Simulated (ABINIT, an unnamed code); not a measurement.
## A GW chain in ABINIT: ZnCdTeSe (zincblende [001] superlattice) (Pmm2)

Wanted: ground state, empty states, screening and self-energy for ZnCdTeSe (zincblende [001] superlattice) (Pmm2).

Main program and level: ABINIT 10.8.3; LDA and many-body steps on it, plane waves.

This is a report of a sequence of runs, with most program output left out.

The structure was built from a prototype and need not be the compound's stable phase.

## 1. Starting point

The structure is orthorhombic, space group Pmm2 (No. 25). Conventional cell: a = 4.207 Å, b = 4.255 Å, c = 6.018 Å, α = 90.00°, β = 90.00°, γ = 90.00°. Nearest to Cd lie 2 Se at 2.61 Å and 2 Te at 2.74 Å. Se has 2 Zn at 2.46 Å and 2 Cd at 2.61 Å nearest. Nearest to Zn lie 2 Se at 2.46 Å and 2 Te at 2.58 Å. Te has 2 Zn at 2.58 Å and 2 Cd at 2.74 Å nearest. It derives from CdSe. Farther neighbours and most contacts between anions are not listed.

The structure was relaxed with LDA. The structure type comes from a generator and need not be one that this composition takes. The runs that relaxed it are not among those shown. Spin-orbit coupling is left out unless a step names it.

## 2. Ground state

This step: ABINIT 10.8.3; DFT, LDA, plane waves, norm-conserving pseudopotentials.

The ground-state density comes first.

Contents of run.abi:

```
acell 3*1.0 Angstrom
rprim 
  4.255382961394 0.000000000000 0.000000000000
  0.000000000000 4.206841292762 0.000000000000
  0.000000000000 0.000000000000 6.017789076836
ntypat 4
znucl 48 34 30 52
natom 4
typat 1 2 3 4
xred 
  0.000000000000 0.000000000000 0.143895198436
  0.500000000000 0.000000000000 0.394773256950
  0.500000000000 0.500000000000 0.608127872550
  0.000000000000 0.500000000000 0.851553511565
pp_dirpath "pseudos"
pseudos "Cd.upf, Se.upf, Zn.upf, Te.upf"
ecut 48
ngkpt 4 4 4
nshiftk 1
shiftk 0 0 0
kptopt 1
chksymbreak 0
nband 50
occopt 1
tolvrs 1e-08
nstep 60
prtwf 0
optforces 0
optstress 0
indata_prefix "in"
outdata_prefix "out"
tmpdata_prefix "tmp"
```

The run is started by

```bash
OMP_NUM_THREADS=1 mpirun -n 4 abinit run.abi > log
```

Run time: 5.3 min. Hardware: 4 MPI ranks of Arm Neoverse V1, shared host; peak memory 0.64 GiB; 21 min of CPU time.

Numbers from this step:

| Item | Value |
| --- | --- |
| total energy | -27394.2113 eV |
| gap | 0.4669 eV |
| k of the valence top | 0, 0, 0 |
| k of the conduction bottom | 0, 0, 0 |
| least direct gap | 0.4669 eV |

The gap is direct, at Γ.

## 3. Bands along the symmetry lines

The cheap functional maps the bands first; the places of the edges decide which points the dearer methods must see.

Contents of run.abi:

```
acell 3*1.0 Angstrom
rprim 
  4.255382961394 0.000000000000 0.000000000000
  0.000000000000 4.206841292762 0.000000000000
  0.000000000000 0.000000000000 6.017789076836
ntypat 4
znucl 48 34 30 52
natom 4
typat 1 2 3 4
xred 
  0.000000000000 0.000000000000 0.143895198436
  0.500000000000 0.000000000000 0.394773256950
  0.500000000000 0.500000000000 0.608127872550
  0.000000000000 0.500000000000 0.851553511565
pp_dirpath "pseudos"
pseudos "Cd.upf, Se.upf, Zn.upf, Te.upf"
ecut 48
iscf -2
irdden 1
kptopt 0
nkpt 52
kpt 
  0.00000000 0.00000000 0.00000000
  0.00000000 0.12500000 0.00000000
  0.00000000 0.25000000 0.00000000
  0.00000000 0.37500000 0.00000000
  0.00000000 0.50000000 0.00000000
  0.12500000 0.50000000 0.00000000
  0.25000000 0.50000000 0.00000000
  0.37500000 0.50000000 0.00000000
  0.50000000 0.50000000 0.00000000
  0.50000000 0.37500000 0.00000000
  0.50000000 0.25000000 0.00000000
  0.50000000 0.12500000 0.00000000
  0.50000000 0.00000000 0.00000000
  0.37500000 0.00000000 0.00000000
  0.25000000 0.00000000 0.00000000
  0.12500000 0.00000000 0.00000000
  0.00000000 0.00000000 0.00000000
  0.00000000 0.00000000 -0.12500000
  0.00000000 0.00000000 -0.25000000
  0.00000000 0.00000000 -0.37500000
  0.00000000 0.00000000 -0.50000000
  0.00000000 0.12500000 -0.50000000
  0.00000000 0.25000000 -0.50000000
  0.00000000 0.37500000 -0.50000000
  0.00000000 0.50000000 -0.50000000
  0.12500000 0.50000000 -0.50000000
  0.25000000 0.50000000 -0.50000000
  0.37500000 0.50000000 -0.50000000
  0.50000000 0.50000000 -0.50000000
  0.50000000 0.37500000 -0.50000000
  0.50000000 0.25000000 -0.50000000
  0.50000000 0.12500000 -0.50000000
  0.50000000 0.00000000 -0.50000000
  0.37500000 0.00000000 -0.50000000
  0.25000000 0.00000000 -0.50000000
  0.12500000 0.00000000 -0.50000000
  0.00000000 0.00000000 -0.50000000
  0.00000000 0.50000000 0.00000000
  0.00000000 0.50000000 -0.12500000
  0.00000000 0.50000000 -0.25000000
  0.00000000 0.50000000 -0.37500000
  0.00000000 0.50000000 -0.50000000
  0.50000000 0.00000000 0.00000000
  0.50000000 0.00000000 -0.12500000
  0.50000000 0.00000000 -0.25000000
  0.50000000 0.00000000 -0.37500000
  0.50000000 0.00000000 -0.50000000
  0.50000000 0.50000000 0.00000000
  0.50000000 0.50000000 -0.12500000
  0.50000000 0.50000000 -0.25000000
  0.50000000 0.50000000 -0.37500000
  0.50000000 0.50000000 -0.50000000
istwfk *1
nband 51
nbdbuf 2
tolwfr 1e-08
nstep 40
prtwf 0
prtvol 0
indata_prefix "in"
outdata_prefix "out"
tmpdata_prefix "tmp"
```

It took 4.3 min on 4 MPI ranks; peak memory 0.8 GiB.

Numbers from this step:

```
gap                        : 0.4669 eV
k of the valence top       : 0, 0, 0
k of the conduction bottom : 0, 0, 0
least direct gap           : 0.4669 eV
```

The gap is 0.467 eV, as in the run before at this level.

The electronic bands at the labelled points (eV, zero at the top of the highest filled band):

```tsv
point	band 41	band 42	band 43	band 44	band 45	band 46	band 47	band 48
Γ	-2.48	-0.35	-0.18	0.00	0.47	2.45	2.75	4.85
halfway	-2.29	-2.10	-1.08	-0.39	2.21	2.72	4.32	5.11
X	-2.93	-2.50	-1.40	-0.93	3.25	3.25	4.92	4.93
halfway	-2.75	-2.34	-2.16	-2.06	3.10	3.19	3.62	3.97
S	-2.62	-2.47	-2.25	-2.10	2.21	2.37	2.41	2.94
halfway	-2.65	-2.63	-2.41	-1.61	3.15	3.22	3.65	3.87
Y	-2.90	-2.60	-1.80	-0.41	2.58	3.99	4.83	5.05
halfway	-2.48	-2.22	-1.14	-0.15	1.93	3.23	4.55	4.66
Γ	-2.48	-0.35	-0.18	0.00	0.47	2.45	2.75	4.85
halfway	-2.25	-1.66	-0.60	-0.36	1.77	2.58	3.09	4.24
Z	-2.09	-1.83	-1.19	-0.76	2.64	2.89	3.33	3.81
halfway	-1.66	-1.61	-1.25	-1.04	2.47	2.79	4.62	5.00
U	-1.36	-1.17	-1.01	-0.90	1.37	2.04	5.18	5.32
halfway	-2.76	-2.55	-1.75	-1.57	2.93	3.73	4.58	4.77
R	-3.05	-2.96	-2.82	-2.72	4.43	4.46	4.67	4.98
halfway	-3.05	-2.17	-1.68	-1.61	3.01	3.68	4.57	4.68
T	-1.78	-1.16	-1.06	-0.32	1.26	2.34	5.06	5.42
halfway	-1.94	-1.57	-1.34	-0.55	2.21	3.11	4.59	4.83
Z	-2.09	-1.83	-1.19	-0.76	2.64	2.89	3.33	3.81
jump to X	-2.93	-2.50	-1.40	-0.93	3.25	3.25	4.92	4.93
halfway	-2.02	-1.74	-1.38	-0.92	2.30	2.72	4.80	5.23
U	-1.36	-1.17	-1.01	-0.90	1.37	2.04	5.18	5.32
jump to Y	-2.90	-2.60	-1.80	-0.41	2.58	3.99	4.83	5.05
halfway	-1.91	-1.90	-1.79	-0.37	1.99	3.15	4.86	5.15
T	-1.78	-1.16	-1.06	-0.32	1.26	2.34	5.06	5.42
jump to S	-2.62	-2.47	-2.25	-2.10	2.21	2.37	2.41	2.94
```

## 4. Empty states on the mesh, 4×4×2 mesh, 294 bands

The sums over transitions need many empty states on a uniform mesh; this step solves for them.

Contents of run.abi:

```
acell 3*1.0 Angstrom
rprim 
  4.255382961394 0.000000000000 0.000000000000
  0.000000000000 4.206841292762 0.000000000000
  0.000000000000 0.000000000000 6.017789076836
ntypat 4
znucl 48 34 30 52
natom 4
typat 1 2 3 4
xred 
  0.000000000000 0.000000000000 0.143895198436
  0.500000000000 0.000000000000 0.394773256950
  0.500000000000 0.500000000000 0.608127872550
  0.000000000000 0.500000000000 0.851553511565
pp_dirpath "pseudos"
pseudos "Cd.upf, Se.upf, Zn.upf, Te.upf"
ecut 48
ngkpt 4 4 2
nshiftk 1
shiftk 0 0 0
kptopt 1
chksymbreak 0
iscf -2
irdden 1
istwfk *1
nband 294
nbdbuf 26
tolwfr 1e-09
nstep 60
prtvol 0
indata_prefix "in"
outdata_prefix "out"
tmpdata_prefix "tmp"
```

Run time: 21 min. Hardware: 4 MPI ranks; peak memory 1.3 GiB; 83 min of CPU time.

This step gave:

| Item | Value |
| --- | --- |
| gap | 0.4669 eV |
| k of the valence top | 0, 0, 0 |
| k of the conduction bottom | 0, 0, 0 |
| least direct gap | 0.4669 eV |
| k points computed | 18 |
| lowest point of the top converged band, above the valence top | 85.7009 eV |

On this mesh the gap is 0.467 eV.

## 5. Screening, 4×4×2 mesh, 135 bands, screening to 176.9 eV

The RPA dielectric matrix is built and inverted for each q.

This step: RPA screening on LDA, plane waves, norm-conserving pseudopotentials.

Edit run.abi of step 4 so:

```diff
@@ -22,10 +22,11 @@
 chksymbreak 0
-iscf -2
-irdden 1
 istwfk *1
-nband 294
-nbdbuf 26
-tolwfr 1e-09
-nstep 60
-prtvol 0
+occopt 1
+irdwfk 1
+optdriver 3
+nband 135
+ecuteps 6.5
+inclvkb 2
+awtr 1
+symchi 1
 indata_prefix "in"
```

The job ended after 15 min (4 MPI ranks; peak memory 6.1 GiB).

Numbers from this step:

| Quantity | Value |
| --- | --- |
| ε∞ with local fields, on this mesh, along the program's q direction | 46.83 |
| the same without local fields | 48.73 |
| plasma frequency | 33.56 eV |
| plane waves in the screening matrix | 585 |

Local fields lower ε∞ by 4 %. On a Γ-centred mesh this coarse the value itself is usually too large, while a short band sum pulls it down.

## 6. Self-energy, 4×4×2 mesh, 135 bands, screening to 176.9 eV

The self-energy is evaluated for the states that the input lists, and the levels follow from it, in one-shot runs by the linearised quasiparticle equation.

This step: G0W0 on LDA, plane waves, norm-conserving pseudopotentials.

Edit run.abi of step 5 so:

```diff
@@ -25,8 +25,15 @@
 irdwfk 1
-optdriver 3
+optdriver 4
 nband 135
+gwcalctyp 0
+ecutsigx 48
+symsigma 1
+nkptgw 1
+kptgw 
+  0.0000000000 0.0000000000 0.0000000000
+bdgw 
+  43 46
 ecuteps 6.5
-inclvkb 2
-awtr 1
-symchi 1
+irdscr 1
+ppmodel 1
 indata_prefix "in"
```

It took 48 s on 4 MPI ranks; peak memory 4.5 GiB.

Numbers from this step:

| Item | Value |
| --- | --- |
| G0W0 gap on the points computed | 1.29 eV |
| starting gap on the mesh | 0.4669 eV |
| k of the valence top | 0, 0, 0 |
| k of the conduction bottom | 0, 0, 0 |
| Z at the valence top | 0.799 |
| Z at the conduction bottom | 0.812 |
| least direct G0W0 gap on the computed points | 1.29 eV |

The gap on the mesh goes from 0.47 eV to 1.29 eV, a correction of +0.82 eV.

Limits: finite bands, cutoff and mesh; no spin-orbit coupling; coarse k mesh. v1 is the top filled band, c1 the lowest empty one. Levels before and after the correction, in eV, zero at the valence-band top of each column:

```tsv
	conduction bottom	valence top
Kohn-Sham	0.47	0.00
G0W0	1.29	0.00
```

```tsv
	level	energy (eV)
Kohn-Sham	Γ v2	-0.176
Kohn-Sham	Γ v1	0.000
Kohn-Sham	Γ c1	0.467
Kohn-Sham	Γ c2	2.449
G0W0	Γ v2	-0.155
G0W0	Γ v1	0.000
G0W0	Γ c1	1.290
G0W0	Γ c2	2.969
```

## 7. Where the time went

Times are wall times on 4 MPI ranks of Arm Neoverse V1, shared host, good to a factor of about two.

```tsv
step	time	share	memory (GiB)
ground state	5.3 min	11 %	0.64
bands along the symmetry lines	4.3 min	9 %	0.8
empty states on the mesh	21 min	45 %	1.3
screening	15 min	32 %	6.1
self-energy	48 s	2 %	4.5
```

## 8. Results

| Property | Result |
| --- | --- |
| LDA gap | 0.47 eV, direct |
| G0W0 gap on the mesh | 1.29 eV |
| GW settings | 4×4×2 mesh, 135 bands, screening to 176.9 eV, Godby-Needs plasmon pole |
| known limits | not at the basis limit; mesh may overstate the screening; no spin-orbit coupling; coarse k mesh |

G0W0 moves the gap on the mesh from 0.47 eV to 1.29 eV (+0.82 eV), with Z of 0.80 and 0.81 at the edges. Local fields lower the RPA ε∞ on this mesh from 48.73 to 46.83; a Γ-centred mesh this coarse tends to raise both, most where the direct gap is narrow, while a short band sum lowers them. Only 1 of the mesh's irreducible points was corrected, so a valley elsewhere could overtake. Bands and cutoff are finite, so the gap is not at the basis limit. The miss can reach some tenths of an eV and take either sign; the mesh is an error of its own. In the G0W0 run levels were corrected at 1 k point alone, so a gap called «on the mesh» is the least over those, and an edge elsewhere would be missed. The 4×4×2 mesh is coarse for this cell, which bears on the long-range parts of exchange and screening. The RPA ε∞ on this mesh reaches over 25; with a narrow direct gap a coarse mesh can overstate it, and the correction is then too small. The many-body steps are scalar-relativistic: spin-orbit coupling is not in them.

[Paths, hosts, dates, memory and timing lines, banners, echoed tables and standing remarks are left out of the program output.]

[Logs are printed without paths, hosts, clocks, repeated set-up lines and the standing remarks that a program may print on its own settings, such as how far it seeks lower states.]

[Runs of the session that timed out or met a known fault of the program may be left out.]

[Hosts, paths, dates, database ids (printed as entryN), source tags and the programs' standing remarks are cut or masked in the printed files.]

[G0W0 gaps are taken among the corrected bands and points alone; a level outside them can change the order at an edge.]

[Where the unnamed code stands beside ABINIT at settings called matched, ABINIT's density can come from a denser mesh and the files from another edition; pairs whose starting gaps differed by over 0.03 eV were left out, so agreement reads better than it is.]
